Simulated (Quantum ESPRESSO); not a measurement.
# VN(001), 4 layers against a metal electrode: a series in the charge of the slab, part 2 of 4

What law, if any, do the results for VN(001), 4 layers against a metal electrode follow against the charge of the slab?

Quantum ESPRESSO 7.5; plane-wave DFT, PBE, GBRV ultrasoft pseudopotentials.

So far. Step 2 (Relaxing cell and ions of the reference):  The last row is no step: it is a fresh SCF in the final cell with a new plane-wave basis, +0 meV from the row before.

**3. Relaxation with pw.x of the reference**

What the set-up leaves free in this member is relaxed.

System of this step: VN(001), 4 layers. The cell holds 8 atoms: 4 V and 4 N. Its edges and angles: a = 2.911 Å, b = 2.911 Å, c = 21.151 Å, α = 90.0°, β = 90.0°, γ = 90.0°. It derives from VN. Vacuum lies along c.

File ref.relax.in:

```
&control
  prefix = 'ref.relax'
  outdir = './out'
  pseudo_dir = './pseudo'
  nstep = 40
  forc_conv_thr = 0.001
  calculation = 'relax'
/
&system
  ibrav = 0
  nat = 8
  ntyp = 2
  ecutwfc = 40
  ecutrho = 200
  occupations = 'smearing'
  smearing = 'mv'
  degauss = 0.02
/
&electrons
  conv_thr = 1e-08
  mixing_beta = 0.4
  electron_maxstep = 120
  mixing_mode = 'local-TF'
/
&ions
/
ATOMIC_SPECIES
  V   50.9415  v_pbe_v1.4.uspp.F.UPF
  N   14.0070  n_pbe_v1.2.uspp.F.UPF
CELL_PARAMETERS angstrom
  2.91069973600000 0.00000000000000 0.00000000000000
  0.00000000000000 2.91069973600000 0.00000000000000
  0.00000000000000 0.00000000000000 21.15133123523301
ATOMIC_POSITIONS crystal
  V   0.000000000000 0.000000000000 0.354107648725
  N   0.500000000000 0.500000000000 0.354107648725
  V   0.500000000000 0.500000000000 0.451369216242
  N   0.000000000000 0.000000000000 0.451369216242
  V   0.000000000000 0.000000000000 0.548630783758
  N   0.500000000000 0.500000000000 0.548630783758
  V   0.500000000000 0.500000000000 0.645892351275
  N   0.000000000000 0.000000000000 0.645892351275
K_POINTS automatic
  10 10 1 0 0 0
```

Launch:

```bash
OMP_NUM_THREADS=1 mpirun -n 4 pw.x -nk 4 -in ref.relax.in > ref.relax.out
```

The log of the run:

```text
[banner, memory and clock lines left out]
Program PWSCF v.7.5 starts

          URL

     Message from routine setup:
     using ibrav=0 with symmetry is DISCOURAGED, use correct ibrav instead

     G-vector sticks info

     bravais-lattice index     =            0
     lattice parameter (alat)  =       5.5004  a.u.
     unit-cell volume          =    1209.2863 (a.u.)^3
     number of atoms/cell      =            8
     number of atomic types    =            2
     number of electrons       =        72.00
     number of Kohn-Sham states=           43
     kinetic-energy cutoff     =      40.0000  Ry
     charge density cutoff     =     200.0000  Ry
     scf convergence threshold =      1.0E-08
     mixing beta               =       0.4000
     number of iterations used =            8  local-TF  mixing
     energy convergence thresh.=      1.0E-04
     force convergence thresh. =      1.0E-03
     Exchange-correlation= SLA  PW   PBE  PBE
                           (   1   4   3   4   0   0   0)
     nstep                     =           40

     celldm(1)=   5.500425  celldm(2)=   0.000000  celldm(3)=   0.000000
     celldm(4)=   0.000000  celldm(5)=   0.000000  celldm(6)=   0.000000

     crystal axes: (cart. coord. in units of alat)
               a(1) = (   1.000000   0.000000   0.000000 )
               a(2) = (   0.000000   1.000000   0.000000 )
               a(3) = (   0.000000   0.000000   7.266751 )

     reciprocal axes: (cart. coord. in units 2 pi/alat)
               b(1) = (  1.000000  0.000000  0.000000 )
               b(2) = (  0.000000  1.000000  0.000000 )
               b(3) = (  0.000000  0.000000  0.137613 )

     PseudoPot. # 1 for V  read from file:
     ./pseudo/v_pbe_v1.4.uspp.F.UPF
     Pseudo is Ultrasoft + core correction, Zval = 13.0
     Generated by new atomic code, or converted to UPF format
     Using radial grid of  853 points,  6 beta functions with:
                l(1) =   0
                l(2) =   0
                l(3) =   1
                l(4) =   1
                l(5) =   2
                l(6) =   2
     Q(r) pseudized with  8 coefficients,  rinner =    1.100   1.100   1.100
                                                       1.100   1.100

     PseudoPot. # 2 for N  read from file:
     ./pseudo/n_pbe_v1.2.uspp.F.UPF
     Pseudo is Ultrasoft + core correction, Zval =  5.0
     Generated by new atomic code, or converted to UPF format
     Using radial grid of  729 points,  4 beta functions with:
                l(1) =   0
                l(2) =   0
                l(3) =   1
                l(4) =   1
     Q(r) pseudized with  8 coefficients,  rinner =    0.900   0.900   0.900

     atomic species   valence    mass     pseudopotential
     V                13.00    50.94150     V ( 1.00)
     N                 5.00    14.00700     N ( 1.00)

     16 Sym. Ops., with inversion, found ( 8 have fractional translation)

   Cartesian axes

     site n.     atom                  positions (alat units)
         1        V      tau(   1) = (   0.0000000   0.0000000   2.5732122  )
         2        N      tau(   2) = (   0.5000000   0.5000000   2.5732122  )
         3        V      tau(   3) = (   0.5000000   0.5000000   3.2799879  )
         4        N      tau(   4) = (   0.0000000   0.0000000   3.2799879  )
         5        V      tau(   5) = (   0.0000000   0.0000000   3.9867635  )
         6        N      tau(   6) = (   0.5000000   0.5000000   3.9867635  )
         7        V      tau(   7) = (   0.5000000   0.5000000   4.6935391  )
         8        N      tau(   8) = (   0.0000000   0.0000000   4.6935391  )

     number of k points=    21  Marzari-Vanderbilt smearing, width (Ry)=  0.0200
                       cart. coord. in units 2pi/alat
        k(    1) = (   0.0000000   0.0000000   0.0000000), wk =   0.0200000
        k(    2) = (   0.0000000   0.1000000   0.0000000), wk =   0.0800000
        k(    3) = (   0.0000000   0.2000000   0.0000000), wk =   0.0800000
        k(    4) = (   0.0000000   0.3000000   0.0000000), wk =   0.0800000
        k(    5) = (   0.0000000   0.4000000   0.0000000), wk =   0.0800000
        k(    6) = (   0.0000000  -0.5000000   0.0000000), wk =   0.0400000
        k(    7) = (   0.1000000   0.1000000   0.0000000), wk =   0.0800000
        k(    8) = (   0.1000000   0.2000000   0.0000000), wk =   0.1600000
        k(    9) = (   0.1000000   0.3000000   0.0000000), wk =   0.1600000
        k(   10) = (   0.1000000   0.4000000   0.0000000), wk =   0.1600000
        k(   11) = (   0.1000000  -0.5000000   0.0000000), wk =   0.0800000
        k(   12) = (   0.2000000   0.2000000   0.0000000), wk =   0.0800000
        k(   13) = (   0.2000000   0.3000000   0.0000000), wk =   0.1600000
        k(   14) = (   0.2000000   0.4000000   0.0000000), wk =   0.1600000
        k(   15) = (   0.2000000  -0.5000000   0.0000000), wk =   0.0800000
        k(   16) = (   0.3000000   0.3000000   0.0000000), wk =   0.0800000
        k(   17) = (   0.3000000   0.4000000   0.0000000), wk =   0.1600000
        k(   18) = (   0.3000000  -0.5000000   0.0000000), wk =   0.0800000
        k(   19) = (   0.4000000   0.4000000   0.0000000), wk =   0.0800000
        k(   20) = (   0.4000000  -0.5000000   0.0000000), wk =   0.0800000
        k(   21) = (  -0.5000000  -0.5000000   0.0000000), wk =   0.0200000

     Dense  grid:    57931 G-vectors     FFT dimensions: (  30,  30, 180)

     Smooth grid:    41297 G-vectors     FFT dimensions: (  24,  24, 162)

     Check: negative core charge=   -0.000003

     Initial potential from superposition of free atoms

     starting charge      71.9951, renormalised to      72.0000

     negative rho (up, down):  5.135E-03 0.000E+00
     Starting wfcs are   56 randomized atomic wfcs

     per-process dynamical memory:    71.3 Mb

     Self-consistent Calculation

     iteration #  1     ecut=    40.00 Ry     beta= 0.40
     Davidson diagonalization with overlap
     ethr =  1.00E-02,  avg # of iterations =  2.0

     negative rho (up, down):  6.088E-03 0.000E+00

     total energy              =    -661.12795903 Ry
     estimated scf accuracy    <       4.98332146 Ry

     iteration #  2     ecut=    40.00 Ry     beta= 0.40
     Davidson diagonalization with overlap
     ethr =  6.92E-03,  avg # of iterations =  1.6

     negative rho (up, down):  6.429E-03 0.000E+00

     total energy              =    -661.21270188 Ry
     estimated scf accuracy    <       0.95475062 Ry

     iteration #  3     ecut=    40.00 Ry     beta= 0.40
     Davidson diagonalization with overlap
[...]
negative rho (up, down):  6.485E-03 0.000E+00

     total energy              =    -661.39038560 Ry
     estimated scf accuracy    <       0.00000019 Ry

     iteration #  6     ecut=    40.00 Ry     beta= 0.40
     Davidson diagonalization with overlap
     ethr =  2.64E-10,  avg # of iterations =  4.4

     negative rho (up, down):  6.486E-03 0.000E+00

     total energy              =    -661.39038564 Ry
     estimated scf accuracy    <       0.00000026 Ry

     iteration #  7     ecut=    40.00 Ry     beta= 0.40
     Davidson diagonalization with overlap
     ethr =  2.64E-10,  avg # of iterations =  2.0

     negative rho (up, down):  6.490E-03 0.000E+00

     total energy              =    -661.39038563 Ry
     estimated scf accuracy    <       0.00000002 Ry

     iteration #  8     ecut=    40.00 Ry     beta= 0.40
     Davidson diagonalization with overlap
     ethr =  2.30E-11,  avg # of iterations =  5.9

     negative rho (up, down):  6.491E-03 0.000E+00

     total energy              =    -661.39038564 Ry
     estimated scf accuracy    <       0.00000005 Ry

     iteration #  9     ecut=    40.00 Ry     beta= 0.40
     Davidson diagonalization with overlap
     ethr =  2.30E-11,  avg # of iterations =  2.1

     negative rho (up, down):  6.494E-03 0.000E+00

     total energy              =    -661.39038563 Ry
     estimated scf accuracy    <       0.00000002 Ry

     iteration # 10     ecut=    40.00 Ry     beta= 0.40
     Davidson diagonalization with overlap
     ethr =  2.30E-11,  avg # of iterations =  1.4

     negative rho (up, down):  6.497E-03 0.000E+00

     total energy              =    -661.39038563 Ry
     estimated scf accuracy    <          6.7E-09 Ry

     iteration # 11     ecut=    40.00 Ry     beta= 0.40
     Davidson diagonalization with overlap
     ethr =  9.37E-12,  avg # of iterations =  2.5

     negative rho (up, down):  6.498E-03 0.000E+00

     total energy              =    -661.39038563 Ry
     estimated scf accuracy    <          3.5E-09 Ry

     iteration # 12     ecut=    40.00 Ry     beta= 0.40
     Davidson diagonalization with overlap
     ethr =  4.85E-12,  avg # of iterations =  4.5

     negative rho (up, down):  6.499E-03 0.000E+00

     total energy              =    -661.39038563 Ry
     estimated scf accuracy    <          3.2E-10 Ry

     iteration # 13     ecut=    40.00 Ry     beta= 0.40
     Davidson diagonalization with overlap
     ethr =  4.38E-13,  avg # of iterations =  5.0

     negative rho (up, down):  6.498E-03 0.000E+00

     total energy              =    -661.39038563 Ry
     estimated scf accuracy    <          5.9E-10 Ry

     iteration # 14     ecut=    40.00 Ry     beta= 0.40
     Davidson diagonalization with overlap
     ethr =  4.38E-13,  avg # of iterations =  2.5

     negative rho (up, down):  6.499E-03 0.000E+00

     End of self-consistent calculation

          k = 0.0000 0.0000 0.0000 (  5201 PWs)   bands (ev):

   -60.4092 -60.3966 -60.3163 -60.2984 -34.3694 -34.3080 -34.2421 -34.2421
   -34.2126 -34.2126 -34.0880 -34.0798 -34.0798 -34.0578 -34.0578 -33.9840
   -12.6823 -11.7565 -10.8862 -10.8778  -2.0976  -0.6279   0.1652   0.8564
     1.0242   1.0242   1.2277   1.6223   1.6223   1.6699   2.4342   2.4342
     2.5329   2.5329   2.9859   3.4167   3.8031   3.8031   4.5150   4.6052
     4.7035   5.0085   5.0085

          k = 0.0000 0.1000 0.0000 (  5211 PWs)   bands (ev):

   -60.4043 -60.3923 -60.3158 -60.2987 -34.3649 -34.3300 -34.2586 -34.2542
   -34.2344 -34.2062 -34.0981 -34.0909 -34.0798 -34.0590 -34.0567 -33.9802
   -12.5524 -11.6433 -10.7889 -10.7712  -2.1009  -0.7950   0.0934   0.1839
     0.6789   0.6933   0.7829   1.1711   1.3041   1.6110   1.9515   2.0008
     2.4594   2.7334   3.5429   3.8430   3.8479   3.8535   4.5880   4.6537
     5.1421   5.1967   5.4893

          k = 0.0000 0.2000 0.0000 (  5193 PWs)   bands (ev):

   -60.3905 -60.3807 -60.3150 -60.3001 -34.3896 -34.3671 -34.3435 -34.2998
   -34.2132 -34.1886 -34.1386 -34.1179 -34.0805 -34.0634 -34.0336 -33.9825
   -12.1868 -11.3361 -10.5209 -10.4778  -2.1557  -1.5461  -0.5911  -0.5164
    -0.0083   0.0440   0.3255   0.3773   0.6089   0.6550   1.1121   1.1302
     3.3259   3.5669   4.0119   4.0423   4.3003   4.4496   4.6729   4.8133
     5.5641   5.7067   6.0102

          k = 0.0000 0.3000 0.0000 (  5191 PWs)   bands (ev):

   -60.3711 -60.3647 -60.3157 -60.3042 -34.4628 -34.4475 -34.3818 -34.3742
   -34.1827 -34.1640 -34.1638 -34.1115 -34.0844 -34.0728 -34.0231 -33.9995
   -11.6597 -10.9425 -10.1536 -10.0808  -2.5572  -2.4934  -1.4338  -1.3102
    -0.7469  -0.6387  -0.4339  -0.2363   0.3249   0.3841   0.3903   0.3975
     4.2636   4.3493   4.4099   4.4866   4.8719   5.0345   5.0757   5.1078
     5.8489   5.8747   5.9997

          k = 0.0000 0.4000 0.0000 (  5175 PWs)   bands (ev):

   -60.3508 -60.3484 -60.3193 -60.3123 -34.5206 -34.5158 -34.4379 -34.4324
   -34.1494 -34.1421 -34.1381 -34.0967 -34.0936 -34.0890 -34.0265 -34.0257
   -11.1030 -10.6622  -9.7998  -9.7312  -3.2947  -3.1422  -2.0795  -2.0571
    -1.0715  -1.0425  -0.9450  -0.6220  -0.0753  -0.0727   0.2294   0.2417
     4.7349   4.7766   5.1319   5.2444   5.2934   5.3628   5.5529   5.6317
     5.7249   5.7536   6.4185

          k = 0.0000-0.5000 0.0000 (  5172 PWs)   bands (ev):

   -60.3390 -60.3390 -60.3217 -60.3217 -34.5415 -34.5415 -34.4594 -34.4594
   -34.1240 -34.1240 -34.1066 -34.1066 -34.1046 -34.1046 -34.0356 -34.0356
   -10.7103 -10.7103  -9.6157  -9.6157  -3.5035  -3.5035  -2.3698  -2.3698
    -1.1519  -1.1519  -0.9271  -0.9271  -0.2345  -0.2345   0.1967   0.1967
     5.1492   5.1492   5.1527   5.1527   5.5500   5.5500   5.6529   5.6529
     6.0003   6.0003   6.3998

          k = 0.1000 0.1000 0.0000 (  5196 PWs)   bands (ev):

   -60.3994 -60.3882 -60.3152 -60.2988 -34.3601 -34.3391 -34.2672 -34.2646
   -34.2381 -34.2360 -34.0979 -34.0976 -34.0966 -34.0732 -34.0424 -33.9781
   -12.4313 -11.5408 -10.7007 -10.6741  -2.1009  -0.9341  -0.0734  -0.0318
     0.2473   0.5235   0.5653   0.7428   1.2226   1.2394   1.2449   1.6393
     2.9892   3.2693   3.5610   3.9863   4.1625   4.1939   4.6518   4.8809
     4.9675   5.3419   5.8196

          k = 0.1000 0.2000 0.0000 (  5182 PWs)   bands (ev):

   -60.3861 -60.3769 -60.3142 -60.2999 -34.3846 -34.3588 -34.3396 -34.3049
   -34.2355 -34.2274 -34.1396 -34.1169 -34.0976 -34.0818 -34.0238 -33.9826
   -12.0922 -11.2662 -10.4592 -10.4089  -2.1514  -1.5830  -0.7924  -0.6118
    -0.2228  -0.0828   0.2048   0.2394   0.4351   0.6687   0.8649   1.1053
     3.4395   3.7628   3.9675   4.4580   4.5393   4.6251   4.6666   5.1285
     5.4757   5.7200   6.0139

          k = 0.1000 0.3000 0.0000 (  5183 PWs)   bands (ev):

   -60.3673 -60.3613 -60.3144 -60.3033 -34.4541 -34.4366 -34.3786 -34.3723
   -34.2108 -34.2011 -34.1618 -34.1111 -34.1018 -34.0914 -34.0180 -34.0014
   -11.6085 -10.9245 -10.1308 -10.0562  -2.4814  -2.4796  -1.5175  -1.2843
    -0.7841  -0.7308  -0.3449  -0.3003   0.1826   0.3086   0.5314   0.5784
     3.5977   4.4745   4.5772   4.7187   4.9572   5.0885   5.2418   5.4713
     5.7788   5.7945   5.9964

          k = 0.1000 0.4000 0.0000 (  5171 PWs)   bands (ev):

   -60.3478 -60.3456 -60.3175 -60.3107 -34.5108 -34.5047 -34.4333 -34.4285
   -34.1769 -34.1684 -34.1441 -34.1157 -34.1059 -34.0921 -34.0294 -34.0257
   -11.1049 -10.6948  -9.8177  -9.7535  -3.1413  -3.0486  -2.0005  -1.9523
    -1.0613  -1.0389  -0.8212  -0.5861  -0.1207  -0.0918   0.3866   0.3888
     3.9912   4.6403   5.1819   5.2485   5.3679   5.4057   5.6250   5.6421
     5.8439   5.9317   6.3789

          k = 0.1000-0.5000 0.0000 (  5182 PWs)   bands (ev):

   -60.3367 -60.3367 -60.3194 -60.3194 -34.5310 -34.5310 -34.4545 -34.4545
   -34.1492 -34.1492 -34.1328 -34.1328 -34.0986 -34.0986 -34.0387 -34.0387
   -10.7513 -10.7513  -9.6568  -9.6568  -3.3425  -3.3425  -2.2194  -2.2194
    -1.1308  -1.1308  -0.8276  -0.8276  -0.2542  -0.2542   0.3449   0.3449
     4.4824   4.4824   5.1505   5.1505   5.6882   5.6882   5.7169   5.7169
     6.1553   6.1553   6.4572
[key lines of the parts left out:]
the Fermi energy is     4.8163 ev
convergence has been achieved in  12 iterations
```

Elapsed: 10 min, on 4 MPI ranks of Arm Neoverse V1, shared host; peak memory 0.63 GiB.

The steps of the relaxation:

```
step  energy less that of the first step (eV)  largest force (eV/Å)
   1                                   0.0000                2.5086
   2                                  -0.3429                1.7754
   3                                  -0.5494                0.5860
   4                                  -0.5958                0.6779
   5                                  -0.6170                0.4618
   6                                  -0.6316                0.1755
   7                                  -0.6361                0.0857
   8                                  -0.6368                0.0713
   9                                  -0.6375                0.0714
  10                                  -0.6384                0.0559
  11                                  -0.6391                0.0396
  12                                  -0.6392                0.0309
  13                                  -0.6393                0.0175
```

The atoms that moved most (Å):

```
atom     dx     dy      dz  length
  V1  0.000  0.000   0.131   0.131
  V7  0.000  0.000  -0.131   0.131
  N2  0.000  0.000  -0.130   0.130
  N8  0.000  0.000   0.130   0.130
  V3  0.000  0.000  -0.093   0.093
  V5  0.000  0.000   0.093   0.093
```

Final coordinates:

```cif
data_structure
_symmetry_space_group_name_H-M 'P 1'
_symmetry_Int_Tables_number 1
_cell_length_a 2.9107
_cell_length_b 2.9107
_cell_length_c 21.1513
_cell_angle_alpha 90.000
_cell_angle_beta 90.000
_cell_angle_gamma 90.000
_cell_volume 179.20
loop_
_atom_site_label
_atom_site_type_symbol
_atom_site_fract_x
_atom_site_fract_y
_atom_site_fract_z
_atom_site_occupancy
V1 V 0.00000 0.00000 0.36031 1
N2 N 0.50000 0.50000 0.34796 1
V3 V 0.50000 0.50000 0.44696 1
N4 N 0.00000 0.00000 0.45157 1
V5 V 0.00000 0.00000 0.55304 1
N6 N 0.50000 0.50000 0.54843 1
V7 V 0.50000 0.50000 0.63969 1
N8 N 0.00000 0.00000 0.65204 1
```

The relaxation lowers the energy by 80 meV an atom.

This step gave:

```
free energy  : -8998.6764 eV
Fermi energy : 4.819 eV
```

(Continued in part 3 of 4.)

[Logs are printed without paths, hosts, clocks, repeated set-up lines and the standing remarks that a program may print on its own settings, such as how far it seeks lower states.]

[Hosts, paths, dates, database ids (printed as entryN), source tags and the programs' standing remarks are cut or masked in the printed files.]

[Maps of the electrostatic potential energy from the unnamed code leave out the sawtooth potential of an applied field or a dipole correction, so their vacuum need not be flat; planar profiles and work functions include it.]
